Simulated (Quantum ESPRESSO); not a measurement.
# GaN/Ga(1-x)Al(x)N (10-10) interfaces, on the lattice of GaN, stepped through the share x of Al, part 7 of 9

Aim: how the results for GaN/Ga(1-x)Al(x)N (10-10) interfaces, on the lattice of GaN change with the share x of Al.

Quantum ESPRESSO 7.5; plane-wave DFT, PBE, GBRV ultrasoft pseudopotentials.

So far. Step 11 (Relaxing cell and ions, 0.5):  The last row is no step: it is a fresh SCF in the final cell with a new plane-wave basis, +4 meV from the row before.

### Step 15. Relaxing cell and ions, 0.75

System of this step: Ga(1-x)Al(x)N, x = 3/4, ordered (10-10) cell. Symmetry: Pm, No. 6, monoclinic system. Conventional cell: a = 5.242 Å, b = 3.218 Å, c = 5.573 Å, α = 90.00°, β = 90.00°, γ = 90.00°. Nearest to Al lie 4 N at 1.97 to 1.98 Å. N has 1 Ga at 1.97 Å and 3 Al at 1.97 to 1.98 Å nearest. Nearest to N lie 4 Al at 1.97 to 1.98 Å. Al has 4 N at 1.97 to 1.98 Å nearest. N has 2 Al at 1.97 to 1.98 Å and 2 Ga at 1.97 Å nearest. Farther neighbours and most contacts between anions are not listed.

The input, m2.relax.in:

```
&control
  prefix = 'm2.relax'
  outdir = './out'
  pseudo_dir = './pseudo'
  nstep = 70
  forc_conv_thr = 0.0004
  calculation = 'vc-relax'
/
&system
  ibrav = 0
  nat = 8
  ntyp = 3
  ecutwfc = 48
  ecutrho = 240
  occupations = 'smearing'
  smearing = 'fd'
  degauss = 0.002
/
&electrons
  conv_thr = 1e-09
  mixing_beta = 0.4
  electron_maxstep = 120
/
&ions
/
&cell
  cell_dofree = 'z'
  press_conv_thr = 0.4
/
ATOMIC_SPECIES
  Al  26.9815  al_pbe_v1.uspp.F.UPF
  N   14.0070  n_pbe_v1.2.uspp.F.UPF
  Ga  69.7230  ga_pbe_v1.4.uspp.F.UPF
CELL_PARAMETERS angstrom
  3.21752206800000 0.00000000000000 0.00000000000000
  0.00000000000000 5.24166076800000 0.00000000000000
  0.00000000000000 0.00000000000000 5.57290628000000
ATOMIC_POSITIONS crystal
  Al  0.500000000000 0.500000000000 0.166666666700
  N   0.500000000000 0.877000000000 0.166666666700
  Al  0.000000000000 0.000000000000 0.333333333300
  N   0.000000000000 0.377000000000 0.333333333300
  Al  0.000000000000 0.500000000000 0.666666666700
  N   0.000000000000 0.877000000000 0.666666666700
  Ga  0.500000000000 0.000000000000 0.833333333300
  N   0.500000000000 0.377000000000 0.833333333300
K_POINTS automatic
  5 3 3 0 0 0
```

Started as:

```console
$ OMP_NUM_THREADS=1 mpirun -n 4 pw.x -nk 2 -in m2.relax.in > m2.relax.out
```

The log of the run:

```text
[banner, memory and clock lines left out]
Program PWSCF v.7.5 starts
[...]
Message from routine setup:
[...]
number of electrons       =        48.00
     number of Kohn-Sham states=           29
     kinetic-energy cutoff     =      48.0000  Ry
     charge density cutoff     =     240.0000  Ry
[...]
number of k points=    15  Fermi-Dirac smearing, width (Ry)=  0.0020
[...]
Dense  grid:    39795 G-vectors     FFT dimensions: (  30,  50,  54)
[...]
Starting wfcs are   40 randomized atomic wfcs
[...]
estimated scf accuracy    <       2.74041634 Ry
[...]
estimated scf accuracy    <       0.12891121 Ry
[...]
estimated scf accuracy    <       0.02826620 Ry
[...]
estimated scf accuracy    <       0.00496731 Ry
[...]
estimated scf accuracy    <       0.00077838 Ry
[...]
estimated scf accuracy    <       0.00003716 Ry
[...]
estimated scf accuracy    <       0.00001081 Ry
[...]
estimated scf accuracy    <       0.00000347 Ry
[...]
estimated scf accuracy    <       0.00000040 Ry
[...]
estimated scf accuracy    <       0.00000024 Ry
[...]
estimated scf accuracy    <          2.5E-09 Ry
[...]
estimated scf accuracy    <          4.1E-09 Ry
[...]
the Fermi energy is     8.9852 ev
!    total energy              =    -516.67573691 Ry
     estimated scf accuracy    <          4.9E-11 Ry
     smearing contrib. (-TS)   =      -0.00000000 Ry
     internal energy E=F+TS    =    -516.67573691 Ry
[...]
one-electron contribution =    -464.80592983 Ry
     hartree contribution      =     257.44644131 Ry
     xc contribution           =     -83.31437856 Ry
     ewald contribution        =    -226.00186982 Ry
     convergence has been achieved in  13 iterations
[...]
Total force =     0.066720     Total SCF correction =     0.000017
[...]
estimated scf accuracy    <       0.00251540 Ry
[...]
estimated scf accuracy    <       0.00018319 Ry
[...]
estimated scf accuracy    <       0.00003215 Ry
[...]
estimated scf accuracy    <       0.00000492 Ry
[...]
estimated scf accuracy    <       0.00000048 Ry
[...]
estimated scf accuracy    <       0.00000006 Ry
[...]
estimated scf accuracy    <          7.6E-09 Ry
[...]
the Fermi energy is     9.2412 ev
!    total energy              =    -516.68551962 Ry
     estimated scf accuracy    <          7.8E-10 Ry
     smearing contrib. (-TS)   =      -0.00000000 Ry
     internal energy E=F+TS    =    -516.68551962 Ry
[...]
one-electron contribution =    -459.52416639 Ry
     hartree contribution      =     255.15981819 Ry
     xc contribution           =     -83.40876291 Ry
     ewald contribution        =    -228.91240851 Ry
     convergence has been achieved in   8 iterations
[...]
Total force =     0.042824     Total SCF correction =     0.000055
[...]
estimated scf accuracy    <       0.00274280 Ry
[...]
estimated scf accuracy    <       0.00018908 Ry
[...]
estimated scf accuracy    <       0.00003211 Ry
[...]
estimated scf accuracy    <       0.00000547 Ry
[...]
estimated scf accuracy    <       0.00000064 Ry
[...]
estimated scf accuracy    <       0.00000007 Ry
[...]
estimated scf accuracy    <          8.0E-09 Ry
[...]
estimated scf accuracy    <          8.4E-10 Ry
[...]
the Fermi energy is     9.5624 ev
!    total energy              =    -516.68900568 Ry
     estimated scf accuracy    <          8.8E-11 Ry
     smearing contrib. (-TS)   =      -0.00000000 Ry
     internal energy E=F+TS    =    -516.68900568 Ry
[...]
one-electron contribution =    -454.32267435 Ry
     hartree contribution      =     252.85339278 Ry
     xc contribution           =     -83.48813034 Ry
     ewald contribution        =    -231.73159377 Ry
     convergence has been achieved in   9 iterations
[...]
Total force =     0.023049     Total SCF correction =     0.000043
[...]
estimated scf accuracy    <       0.00012249 Ry
[...]
estimated scf accuracy    <       0.00001686 Ry
[...]
estimated scf accuracy    <       0.00000166 Ry
[...]
estimated scf accuracy    <       0.00000028 Ry
[...]
estimated scf accuracy    <       0.00000005 Ry
[...]
estimated scf accuracy    <          2.9E-09 Ry
[...]
estimated scf accuracy    <          3.1E-10 Ry
[...]
the Fermi energy is     9.5538 ev
!    total energy              =    -516.68946312 Ry
     estimated scf accuracy    <          4.4E-11 Ry
     smearing contrib. (-TS)   =      -0.00000000 Ry
     internal energy E=F+TS    =    -516.68946312 Ry
[...]
one-electron contribution =    -453.73272937 Ry
     hartree contribution      =     252.55061271 Ry
     xc contribution           =     -83.48631096 Ry
     ewald contribution        =    -232.02103551 Ry
     convergence has been achieved in   8 iterations
[...]
Total force =     0.011511     Total SCF correction =     0.000036
[...]
estimated scf accuracy    <       0.00007928 Ry
[...]
estimated scf accuracy    <       0.00001359 Ry
[...]
estimated scf accuracy    <       0.00000079 Ry
[...]
estimated scf accuracy    <       0.00000020 Ry
[...]
estimated scf accuracy    <       0.00000002 Ry
[...]
estimated scf accuracy    <          1.8E-09 Ry
[...]
estimated scf accuracy    <          2.5E-10 Ry
[...]
the Fermi energy is     9.5342 ev
!    total energy              =    -516.68961357 Ry
     estimated scf accuracy    <          2.7E-11 Ry
     smearing contrib. (-TS)   =      -0.00000000 Ry
     internal energy E=F+TS    =    -516.68961357 Ry
[...]
one-electron contribution =    -453.45054191 Ry
     hartree contribution      =     252.39610758 Ry
     xc contribution           =     -83.48278635 Ry
     ewald contribution        =    -232.15239289 Ry
     convergence has been achieved in   8 iterations
[...]
Total force =     0.003467     Total SCF correction =     0.000034
[...]
estimated scf accuracy    <       0.00000345 Ry
[...]
estimated scf accuracy    <       0.00000039 Ry
[...]
estimated scf accuracy    <       0.00000004 Ry
[...]
estimated scf accuracy    <          6.0E-09 Ry
[...]
estimated scf accuracy    <          1.1E-09 Ry
[...]
estimated scf accuracy    <          4.1E-11 Ry
[...]
the Fermi energy is     9.5327 ev
!    total energy              =    -516.68962515 Ry
     estimated scf accuracy    <          6.3E-12 Ry
     smearing contrib. (-TS)   =      -0.00000000 Ry
     internal energy E=F+TS    =    -516.68962515 Ry
[...]
one-electron contribution =    -453.45150670 Ry
     hartree contribution      =     252.39813182 Ry
     xc contribution           =     -83.48300400 Ry
     ewald contribution        =    -232.15324627 Ry
     convergence has been achieved in   7 iterations
[...]
Total force =     0.002567     Total SCF correction =     0.000021
[...]
estimated scf accuracy    <       0.00000925 Ry
[...]
estimated scf accuracy    <       0.00000096 Ry
[...]
estimated scf accuracy    <       0.00000013 Ry
[...]
estimated scf accuracy    <       0.00000002 Ry
[...]
estimated scf accuracy    <          3.9E-09 Ry
[...]
estimated scf accuracy    <          1.1E-10 Ry
[...]
estimated scf accuracy    <          2.7E-11 Ry
[...]
the Fermi energy is     9.5331 ev
!    total energy              =    -516.68963776 Ry
     estimated scf accuracy    <          4.1E-12 Ry
     smearing contrib. (-TS)   =      -0.00000000 Ry
     internal energy E=F+TS    =    -516.68963776 Ry
[...]
one-electron contribution =    -453.47295927 Ry
     hartree contribution      =     252.41375128 Ry
     xc contribution           =     -83.48395290 Ry
     ewald contribution        =    -232.14647688 Ry
     convergence has been achieved in   8 iterations
[...]
Total force =     0.001956     Total SCF correction =     0.000012
[...]
estimated scf accuracy    <       0.00000239 Ry
[...]
estimated scf accuracy    <       0.00000031 Ry
[...]
estimated scf accuracy    <       0.00000005 Ry
[...]
estimated scf accuracy    <          7.6E-09 Ry
[...]
estimated scf accuracy    <          1.3E-09 Ry
[...]
estimated scf accuracy    <          4.1E-11 Ry
[...]
the Fermi energy is     9.5339 ev
!    total energy              =    -516.68964327 Ry
     estimated scf accuracy    <          6.4E-12 Ry
     smearing contrib. (-TS)   =      -0.00000000 Ry
     internal energy E=F+TS    =    -516.68964327 Ry
[...]
one-electron contribution =    -453.48368704 Ry
     hartree contribution      =     252.42141846 Ry
     xc contribution           =     -83.48445136 Ry
     ewald contribution        =    -232.14292333 Ry
     convergence has been achieved in   7 iterations
[...]
Total force =     0.001870     Total SCF correction =     0.000025
[...]
estimated scf accuracy    <       0.00000305 Ry
[...]
estimated scf accuracy    <       0.00000055 Ry
[...]
estimated scf accuracy    <       0.00000008 Ry
[...]
estimated scf accuracy    <       0.00000001 Ry
[...]
estimated scf accuracy    <          1.1E-09 Ry
[...]
estimated scf accuracy    <          7.0E-11 Ry
[...]
estimated scf accuracy    <          1.8E-11 Ry
[...]
the Fermi energy is     9.5343 ev
!    total energy              =    -516.68964924 Ry
     estimated scf accuracy    <          1.1E-12 Ry
     smearing contrib. (-TS)   =      -0.00000000 Ry
     internal energy E=F+TS    =    -516.68964924 Ry
[...]
one-electron contribution =    -453.48775160 Ry
     hartree contribution      =     252.42428970 Ry
     xc contribution           =     -83.48468689 Ry
     ewald contribution        =    -232.14150045 Ry
     convergence has been achieved in   8 iterations
[...]
Total force =     0.001488     Total SCF correction =     0.000005
[...]
estimated scf accuracy    <       0.00000131 Ry
[...]
estimated scf accuracy    <       0.00000021 Ry
[...]
estimated scf accuracy    <       0.00000003 Ry
[...]
estimated scf accuracy    <          4.3E-09 Ry
[...]
estimated scf accuracy    <          6.9E-10 Ry
[...]
estimated scf accuracy    <          2.8E-11 Ry
[...]
the Fermi energy is     9.5339 ev
!    total energy              =    -516.68965211 Ry
     estimated scf accuracy    <          6.5E-12 Ry
     smearing contrib. (-TS)   =      -0.00000000 Ry
     internal energy E=F+TS    =    -516.68965211 Ry
[...]
one-electron contribution =    -453.47962960 Ry
     hartree contribution      =     252.41881023 Ry
     xc contribution           =     -83.48444998 Ry
     ewald contribution        =    -232.14438276 Ry
     convergence has been achieved in   7 iterations
[...]
Total force =     0.000911     Total SCF correction =     0.000022
[...]
estimated scf accuracy    <       0.00000071 Ry
[...]
estimated scf accuracy    <       0.00000007 Ry
[...]
estimated scf accuracy    <       0.00000001 Ry
[...]
estimated scf accuracy    <          1.2E-09 Ry
[...]
estimated scf accuracy    <          2.5E-10 Ry
[...]
estimated scf accuracy    <          1.0E-11 Ry
[...]
```

The job ended after 1.8 min (4 MPI ranks of Arm Neoverse V1, shared host; peak memory 0.38 GiB; 7 min of CPU time).

Step by step:

```tsv
step	energy less that of the first step (eV)	largest force (eV/Å)	volume (Å³)
1	0.0000	1.0400	93.99
2	-0.1331	0.6998	92.23
3	-0.1805	0.2738	90.76
4	-0.1868	0.1725	90.76
5	-0.1888	0.0562	90.80
6	-0.1890	0.0355	90.79
7	-0.1891	0.0304	90.77
8	-0.1892	0.0266	90.76
9	-0.1893	0.0222	90.76
10	-0.1893	0.0129	90.76
11	-0.1893	0.0083	90.77
12	-0.1854	0.0082	90.77
```

```tsv
cell as run	before	after	change
a (Å)	3.218	3.218	+0.0 %
b (Å)	5.242	5.242	+0.0 %
c (Å)	5.573	5.382	-3.4 %
volume (Å³/atom)	11.75	11.35	-3.4 %
```

The atoms that moved most (Å, as changes of fractional coordinates times the final cell):

```tsv
atom	dx	dy	dz	length
N2	0.000	-0.019	0.061	0.064
N8	0.000	0.054	-0.015	0.056
N6	0.000	-0.031	-0.025	0.040
N4	0.000	-0.016	-0.018	0.024
Al1	0.000	-0.001	0.015	0.015
Ga7	0.000	0.009	-0.005	0.010
Al3	0.000	0.001	-0.007	0.007
Al5	0.000	0.003	-0.005	0.006
```

 The last row is no step: it is a fresh SCF in the final cell with a new plane-wave basis, +4 meV from the row before.

Read from the output:

| Quantity | Value |
| --- | --- |
| free energy | -7029.9169 eV |
| Fermi energy | 9.534 eV |

### Step 16. Self-consistent run, 0.75

The input, m2.bulk.in:

```
&control
  prefix = 'm2.bulk'
  outdir = './out'
  pseudo_dir = './pseudo'
  calculation = 'scf'
  tprnfor = .true.
/
&system
  ibrav = 0
  nat = 8
  ntyp = 3
  ecutwfc = 40
  ecutrho = 200
  occupations = 'smearing'
  smearing = 'fd'
  degauss = 0.002
  nbnd = 28
/
&electrons
  conv_thr = 1e-09
  mixing_beta = 0.4
  electron_maxstep = 120
/
ATOMIC_SPECIES
  Al  26.9815  al_pbe_v1.uspp.F.UPF
  N   14.0070  n_pbe_v1.2.uspp.F.UPF
  Ga  69.7230  ga_pbe_v1.4.uspp.F.UPF
CELL_PARAMETERS angstrom
  3.21752206800000 0.00000000000000 0.00000000000000
  0.00000000000000 5.24166076800000 0.00000000000000
  0.00000000000000 0.00000000000000 5.38205224100000
ATOMIC_POSITIONS crystal
  Al  0.500000000000 0.499769631200 0.169383353100
  N   0.500000000000 0.873420413600 0.177990219600
  Al  0.000000000000 0.000209525700 0.331988165600
  N   0.000000000000 0.373985255900 0.329953594500
  Al  0.000000000000 0.500487883300 0.665720278400
  N   0.000000000000 0.870997971400 0.662025854600
  Ga  0.500000000000 0.001797031300 0.832476805600
  N   0.500000000000 0.387332287600 0.830461728800
K_POINTS automatic
  10 6 6 0 0 0
```

Started as:

```console
$ OMP_NUM_THREADS=1 mpirun -n 4 pw.x -nk 4 -in m2.bulk.in > m2.bulk.out
```

The log of the run:

```text
[banner, memory and clock lines left out]
Program PWSCF v.7.5 starts
[...]
Message from routine setup:
[...]
number of electrons       =        48.00
     number of Kohn-Sham states=           28
     kinetic-energy cutoff     =      40.0000  Ry
     charge density cutoff     =     200.0000  Ry
[...]
number of k points=   120  Fermi-Dirac smearing, width (Ry)=  0.0020
[...]
Dense  grid:    29215 G-vectors     FFT dimensions: (  27,  45,  45)
[...]
Starting wfcs are   40 randomized atomic wfcs
[...]
estimated scf accuracy    <       2.81742692 Ry
[...]
estimated scf accuracy    <       0.13131309 Ry
[...]
estimated scf accuracy    <       0.02806344 Ry
[...]
estimated scf accuracy    <       0.00470703 Ry
[...]
estimated scf accuracy    <       0.00060133 Ry
[...]
estimated scf accuracy    <       0.00002523 Ry
[...]
estimated scf accuracy    <       0.00000718 Ry
[...]
estimated scf accuracy    <       0.00000077 Ry
[...]
estimated scf accuracy    <       0.00000008 Ry
[...]
estimated scf accuracy    <       0.00000004 Ry
[...]
estimated scf accuracy    <          1.3E-09 Ry
[...]
the Fermi energy is     9.0984 ev
!    total energy              =    -516.68724305 Ry
     estimated scf accuracy    <          8.2E-10 Ry
     smearing contrib. (-TS)   =       0.00000000 Ry
     internal energy E=F+TS    =    -516.68724305 Ry
[...]
one-electron contribution =    -453.46867915 Ry
     hartree contribution      =     252.41280819 Ry
     xc contribution           =     -83.48367282 Ry
     ewald contribution        =    -232.14769927 Ry
     convergence has been achieved in  12 iterations
[...]
Total force =     0.000539     Total SCF correction =     0.000039
[...]
```

Wall time 43 s (4 MPI ranks); peak memory 0.46 GiB.

This step gave:

| Property | Result |
| --- | --- |
| free energy | -7029.8881 eV |
| Fermi energy | 9.098 eV |
| valence top, on the run's zero | 7.469 eV |
| conduction bottom, on the run's zero | 10.40 eV |
| gap by band count | 2.931 eV |

(Part 7 of 9 ends here.)

[Logs are printed without paths, hosts, clocks, repeated set-up lines and the standing remarks that a program may print on its own settings, such as how far it seeks lower states.]

[Hosts, paths, dates, database ids (printed as entryN), source tags and the programs' standing remarks are cut or masked in the printed files.]

[Maps of the electrostatic potential energy from the unnamed code leave out the sawtooth potential of an applied field or a dipole correction, so their vacuum need not be flat; planar profiles and work functions include it.]
